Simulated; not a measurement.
**One crystal, many levels of theory: GeH5CI3N2 (CH(NH2)2GeI3)**

Wanted: a ladder of band gaps for GeH5CI3N2 (CH(NH2)2GeI3), cheapest first.

Main program and level: unnamed code; density functionals, hybrids and G0W0, plane waves, PAW.

Report form: the programs' logs are mostly left out.

The structure was built from a prototype and need not be the compound's stable phase.

In doubt: masses and optical values from hybrid runs of this build are listed as unsure (step 8), which bears on the screening that GW takes from such a start.

**1. Set-up**

The cell holds 12 atoms: 1 C, 5 H, 2 N, 1 Ge and 3 I. Cell: a = 6.267 Å, b = 6.256 Å, c = 6.189 Å, α = 95.4°, β = 81.9°, γ = 96.5°. It derives from C1Ge1H5I3N2.

Structure file:

```cif
data_structure
_symmetry_space_group_name_H-M 'P 1'
_symmetry_Int_Tables_number 1
_cell_length_a 6.2672
_cell_length_b 6.2560
_cell_length_c 6.1893
_cell_angle_alpha 95.388
_cell_angle_beta 81.860
_cell_angle_gamma 96.473
_cell_volume 237.94
loop_
_atom_site_label
_atom_site_type_symbol
_atom_site_fract_x
_atom_site_fract_y
_atom_site_fract_z
_atom_site_occupancy
C1 C 0.95072 0.95263 0.00358 1
H2 H 0.82973 0.81249 0.01450 1
N3 N 0.92825 0.09684 0.86970 1
N4 N 0.10781 0.96526 0.12478 1
H5 H 0.80544 0.07197 0.77439 1
H6 H 0.11035 0.84856 0.22918 1
H7 H 0.03489 0.23156 0.84952 1
H8 H 0.22680 0.09149 0.12164 1
Ge9 Ge 0.54524 0.44257 0.53341 1
I10 I 0.45804 0.48245 0.98430 1
I11 I 0.51237 0.99797 0.49733 1
I12 I 0.98930 0.52055 0.49492 1
```

The structure was relaxed with PBE-D3(BJ). At the settings of the band run the largest force is still 0.05 eV/Å. The runs that relaxed it are not among those shown. Spin-orbit coupling is left out unless a step names it.

**2. PBE on the 4×4×4 mesh**

Levels along a band path, at the cheap level, show where the edges lie and whether the meshes to come will hold them.

This step: DFT, PBE, plane waves, PAW; PAW set soft_1.

File input.yaml:

```yaml
crystal:
  lattice:
    - [6.2426137081, -0.3443275199, 0.4347831511]
    - [-0.3443275199, 6.2402452605, -0.2809554538]
    - [0.4347831511, -0.2809554538, 6.167609325]
  atoms:
    - { symbol: C, position: [-0.0492809021, 0.9526303513, 0.0035782316] }
    - { symbol: H, position: [-0.1702687633, 0.8124871798, 0.0144984382] }
    - { symbol: "N", position: [0.9282474159, 0.0968389941, 0.8696992283] }
    - { symbol: "N", position: [0.1078122436, -0.0347414838, 0.1247833199] }
    - { symbol: H, position: [0.8054394521, 1.0719696822, -0.2256096269] }
    - { symbol: H, position: [0.1103539889, 0.8485623988, 0.2291842558] }
    - { symbol: H, position: [1.0348900245, 0.2315550375, 0.8495162952] }
    - { symbol: H, position: [0.2267996913, 0.0914858156, 1.121637322] }
    - { symbol: Ge, position: [0.545235766, 0.4425746641, 0.5334087402] }
    - { symbol: I, position: [0.4580414767, 0.4824488501, -0.0157041641] }
    - { symbol: I, position: [0.5123656971, -0.0020323141, 0.4973282727] }
    - { symbol: I, position: [-0.0106998495, 0.5205528182, 0.4949196644] }
kpoints:
  mp_grid: { grid: [4, 4, 4] }
  band_path:
    path:
      - [[0.0, 0.0, 0.0], [0.5, 0.0, 0.0], [0.5, 0.5, 0.0], [0.0, 0.0, 0.0], [0.5, 0.5, 0.5], [0.5, 0.0, 0.0]]
      - [[0.5, 0.5, 0.0], [0.5, 0.5, 0.5]]
    npoints: 10
hamiltonian:
  xc: pbe
  pseudopotentials: { kind: paw, paw: { folder: soft_1 } }
scf:
  occupations: { method: fermi_dirac, width: 0.02 }
  n_extra_bands: 8
output:
  eigenvalues: true
  forces: true
  stress: true
  write_density: true
  write_potential: true
  elf: true
  volumetric_format: npy
```

Run with:

```
$ dft run input.yaml --threads 2 --pin off --max-ram 92160MiB --backend cuda --events-out ev --progress --plain --runs-dir out --devices 1 --max-vram 13GiB
```

Elapsed: 12 s, on 1 × NVIDIA H100 80GB HBM3 (shared by 6 runs) with 2 threads of AMD EPYC 7R13 (Zen 3), shared host; peak memory 1.1 GiB.

Numbers from this step:

```
pressure             : 0.9801 GPa
filled bands         : 42
gap                  : 1.577 eV
valence top at       : R
conduction bottom at : k = (0.500, 0.500, 0.450)
least direct gap     : 1.578 eV
```

The gap is indirect, with the least direct gap 0.001 eV higher.

**3. PBE+SOC on the 4×4×4 mesh**

The many-body steps leave out spin-orbit coupling, so its effect is taken from a two-component run, with twice the bands.

This step: DFT, PBE with spin-orbit coupling, plane waves, PAW; PAW set soft_1.

Edit input.yaml of step 2 so:

```diff
@@ -22,11 +22,17 @@
     path:
-      - [[0.0, 0.0, 0.0], [0.5, 0.0, 0.0], [0.5, 0.5, 0.0], [0.0, 0.0, 0.0], [0.5, 0.5, 0.5], [0.5, 0.0, 0.0]]
-      - [[0.5, 0.5, 0.0], [0.5, 0.5, 0.5]]
-    npoints: 10
+      - [0.0, 0.0, 0.0]
+      - [0.5, 0.0, 0.0]
+      - [0.5, 0.5, 0.0]
+      - [0.5, 0.5, 0.5]
+      - [0.5, 0.5, 0.45]
+    npoints: 1
 hamiltonian:
   xc: pbe
-  pseudopotentials: { kind: paw, paw: { folder: soft_1 } }
+  pseudopotentials: { kind: paw_fr, paw: { folder: soft_1 } }
 scf:
-  occupations: { method: fermi_dirac, width: 0.02 }
-  n_extra_bands: 8
+  occupations: { method: fixed }
+  n_extra_bands: 16
+magnetization:
+  noncollinear: true
+  spin_orbit: true
 output:
@@ -35,5 +41 @@
   stress: true
-  write_density: true
-  write_potential: true
-  elf: true
-  volumetric_format: npy
```

Run time: 15 s. Hardware: 1 × NVIDIA H100 80GB HBM3 (shared by 6 runs) with 2 threads; peak memory 1.1 GiB.

Numbers from this step:

```
pressure             : 1.026 GPa
gap                  : 1.414 eV
valence top at       : k = (0.500, 0.500, 0.450)
conduction bottom at : k = (0.500, 0.500, 0.450)
least direct gap     : 1.414 eV
```

The gap stands −0.16 eV against PBE.

**4. r2SCAN on the 4×4×4 mesh**

r2SCAN sits between gradient functionals and hybrids in what it does to gaps, at little more than semilocal cost.

This step: DFT, r2SCAN, plane waves, PAW; PAW set soft_1.

Edit input.yaml of step 3 so:

```diff
@@ -29,10 +29,7 @@
 hamiltonian:
-  xc: pbe
-  pseudopotentials: { kind: paw_fr, paw: { folder: soft_1 } }
+  xc: r2scan
+  pseudopotentials: { kind: paw, paw: { folder: soft_1 } }
 scf:
   occupations: { method: fixed }
-  n_extra_bands: 16
-magnetization:
-  noncollinear: true
-  spin_orbit: true
+  n_extra_bands: 8
 output:
```

Wall time 9.5 s (1 × NVIDIA H100 80GB HBM3 (shared by 6 runs) with 2 threads); peak memory 1.3 GiB; 14 s of CPU time.

Numbers from this step:

```
pressure             : -0.2891 GPa
gap                  : 1.771 eV
valence top at       : R
conduction bottom at : R
least direct gap     : 1.771 eV
```

The gap stands +0.19 eV against PBE.

**5. HSE06 on the 2×2×2 mesh**

The screened hybrid is the usual rung above semilocal functionals: a quarter of exact exchange, cut off beyond a few ångström.

This step: DFT, HSE06, plane waves, PAW; PAW set soft_1.

Edit input.yaml of step 4 so:

```diff
@@ -19,3 +19,3 @@
 kpoints:
-  mp_grid: { grid: [4, 4, 4] }
+  mp_grid: { grid: [2, 2, 2] }
   band_path:
@@ -29,3 +29,3 @@
 hamiltonian:
-  xc: r2scan
+  xc: hse06
   pseudopotentials: { kind: paw, paw: { folder: soft_1 } }
@@ -36,3 +36 @@
   eigenvalues: true
-  forces: true
-  stress: true
```

Run time: 16 s. Hardware: 1 × NVIDIA H100 80GB HBM3 (shared by 6 runs) with 2 threads; peak memory 1.3 GiB; 23 s of CPU time.

Numbers from this step:

```
gap                  : 2.155 eV
valence top at       : R
conduction bottom at : R
least direct gap     : 2.155 eV
```

The gap stands +0.58 eV against PBE.

**6. HSE06+SOC on the 2×2×2 mesh**

This step: DFT, HSE06 with spin-orbit coupling, plane waves, PAW; PAW set soft_1.

Edit input.yaml of step 5 so:

```diff
@@ -30,7 +30,14 @@
   xc: hse06
-  pseudopotentials: { kind: paw, paw: { folder: soft_1 } }
+  pseudopotentials: { kind: paw_fr, paw: { folder: soft_1 } }
 scf:
-  occupations: { method: fixed }
-  n_extra_bands: 8
+  occupations: { method: fermi_dirac, width: 0.02 }
+  n_extra_bands: 16
+magnetization:
+  noncollinear: true
+  spin_orbit: true
 output:
   eigenvalues: true
+  write_density: true
+  write_potential: true
+  elf: true
+  volumetric_format: npy
```

Elapsed: 2 min, on 1 × NVIDIA H100 80GB HBM3 (shared by 6 runs) with 2 threads; peak memory 2 GiB.

This step gave:

| Item | Value |
| --- | --- |
| gap | 2.004 eV |
| valence top at | k = (0.500, 0.500, 0.450) |
| conduction bottom at | k = (0.500, 0.500, 0.450) |
| least direct gap | 2.004 eV |

The gap stands −0.15 eV against HSE06.

**7. G0W0@PBE, 4×4×4 mesh, 800 empty bands, screening to 130 eV, PAW set soft_1 files**

Now the one-shot GW correction: screening in the RPA, then the self-energy of the levels asked for. This step takes PAW set soft_1 files.

This step: G0W0 on PBE, plane waves, PAW; PAW set soft_1.

Edit input.yaml of step 6 so:

```diff
@@ -19,25 +19,13 @@
 kpoints:
-  mp_grid: { grid: [2, 2, 2] }
-  band_path:
-    path:
-      - [0.0, 0.0, 0.0]
-      - [0.5, 0.0, 0.0]
-      - [0.5, 0.5, 0.0]
-      - [0.5, 0.5, 0.5]
-      - [0.5, 0.5, 0.45]
-    npoints: 1
+  mp_grid: { grid: [4, 4, 4] }
 hamiltonian:
-  xc: hse06
-  pseudopotentials: { kind: paw_fr, paw: { folder: soft_1 } }
+  xc: pbe
+  pseudopotentials: { kind: paw, paw: { folder: soft_1 } }
 scf:
-  occupations: { method: fermi_dirac, width: 0.02 }
-  n_extra_bands: 16
-magnetization:
-  noncollinear: true
-  spin_orbit: true
-output:
-  eigenvalues: true
-  write_density: true
-  write_potential: true
-  elf: true
-  volumetric_format: npy
+  occupations: { method: fixed }
+gw:
+  n_empty_bands: 800
+  ecut_chi: 130.0
+  qp_bands: [v4, c4]
+  qp_kpoints: band_edges
+  screening: { model: contour_deformation }
```

Wall time 6.7 min (1 × NVIDIA H100 80GB HBM3 (shared by 6 runs) with 2 threads); peak memory 7.5 GiB; 10 min of CPU time.

Numbers from this step:

| Item | Value |
| --- | --- |
| bands summed | 842 |
| RPA ε∞ on this mesh (eigenvalues) | 4.958, 5.115, 5.507 |
| plane waves in the screening matrix | 809 |
| G0W0 gap on the mesh | 2.432 eV |
| k of the valence top | -0.5, -0.5, -0.5 |
| k of the conduction bottom | -0.5, -0.5, -0.5 |
| starting gap on the mesh | 1.578 eV |
| least direct G0W0 gap on the computed points | 2.432 eV |

The gap on the mesh goes from 1.58 eV to 2.43 eV, a correction of +0.85 eV. Between the two edge states, bare exchange in place of the xc potential would open the gap by 4.60 eV, and correlation takes back 3.74 eV.

**8. G0W0@HSE06, 4×4×4 mesh, 372 empty bands, screening to 78 eV, PAW set soft_1 files**

The same correction from a different start measures what one shot leaves open. Bands and cutoff are not those of the step before, so part of the change comes from them.

This step: G0W0 on HSE06, plane waves, PAW; PAW set soft_1.

Edit input.yaml of step 7 so:

```diff
@@ -21,3 +21,3 @@
 hamiltonian:
-  xc: pbe
+  xc: hse06
   pseudopotentials: { kind: paw, paw: { folder: soft_1 } }
@@ -26,4 +26,4 @@
 gw:
-  n_empty_bands: 800
-  ecut_chi: 130.0
+  n_empty_bands: 372
+  ecut_chi: 78
   qp_bands: [v4, c4]
```

The job ended after 5.5 min (1 × NVIDIA H100 80GB HBM3 (shared by 6 runs) with 2 threads; peak memory 4.1 GiB).

Numbers from this step:

```yaml
bands_summed: 414
rpa_eps_infinity_on_this_mesh_eigenvalues: 3.989, 4.117, 4.341
plane_waves_in_the_screening_matrix: 381
g0w0_gap_on_the_mesh: 2.668 eV
k_of_the_valence_top: -0.5, -0.5, -0.5
k_of_the_conduction_bottom: -0.5, -0.5, -0.5
starting_gap_on_the_mesh: 2.074 eV
least_direct_g0w0_gap_on_the_computed_points: 2.668 eV
```

Against the run with 4×4×4 mesh, 800 empty bands, screening to 130 eV, PAW set soft_1 files on PBE, the gap moves by +0.24 eV, while the start moved by +0.50 eV.

**9. All levels together**

Times are wall times on 1 × NVIDIA H100 80GB HBM3 (shared by 6 runs) with 2 threads of AMD EPYC 7R13 (Zen 3), shared host, good to a factor of about two. G0W0 rows are gaps on the mesh, lowered by the amount that the mesh misses the start's edges, a rough step that assumes the same correction there, and left as they are where G0W0 moved an edge; those marked * are gaps on the mesh alone. Each GW time includes its own self-consistent start, and the row with a band path holds that path's cost.

```
      level   mesh  empty bands, cutoff  gap (eV)  least direct gap (eV)     time
        PBE  4×4×4                    -      1.58                   1.58     12 s
    PBE+SOC  4×4×4                    -      1.41                   1.41     15 s
     r2SCAN  4×4×4                    -      1.77                   1.77    9.5 s
      HSE06  2×2×2                    -      2.16                   2.16     16 s
  HSE06+SOC  2×2×2                    -      2.00                   2.00    2 min
   G0W0@PBE  4×4×4          800, 130 eV      2.43                      -  6.7 min
G0W0@HSE06*  4×4×4           372, 78 eV      2.67                      -  5.5 min
```

**10. Results**

| Quantity | Value |
| --- | --- |
| PBE | 1.58 eV |
| PBE+SOC | 1.41 eV |
| r2SCAN | 1.77 eV |
| HSE06 | 2.16 eV |
| HSE06+SOC | 2.00 eV |
| G0W0@PBE | 2.43 eV (842 bands) |
| G0W0@HSE06 | 2.67 eV (414 bands, on the mesh alone) |
| how G0W0 is read | gap on the mesh, lowered by the amount that the mesh misses the start's edges, a rough step that assumes the same correction there |
| known limits | not at the basis limit; no spin-orbit coupling |

What this shows: No functional comes within 0.25 eV of G0W0@PBE. Of the functionals, HSE06 lies nearest G0W0@PBE (−0.28 eV), at 0.040 times its time. The G0W0 values span 0.24 eV over their starting points, which themselves span 0.50 eV; the highest and lowest are at different counts of bands, so the spread is not like for like. Spin-orbit coupling changes the PBE gap by −0.16 eV; only rows marked SOC hold it. The G0W0 rows differ in bands and cutoff, so their differences hold a basis part of either sign. Bands and cutoff are finite, so the gap is not at the basis limit. The miss can reach some tenths of an eV and take either sign; the mesh is an error of its own.

[Paths, hosts, dates, memory and timing lines, banners, echoed tables and standing remarks are left out of the program output.]

[Logs are printed without paths, hosts, clocks, repeated set-up lines and the standing remarks that a program may print on its own settings, such as how far it seeks lower states.]

[Runs of the session that timed out or met a known fault of the program may be left out.]

[Cells called generated may have been cut or substituted from an entry of the Crystallography Open Database or the Materials Project.]

[Hosts, paths, dates, database ids (printed as entryN), source tags and the programs' standing remarks are cut or masked in the printed files.]
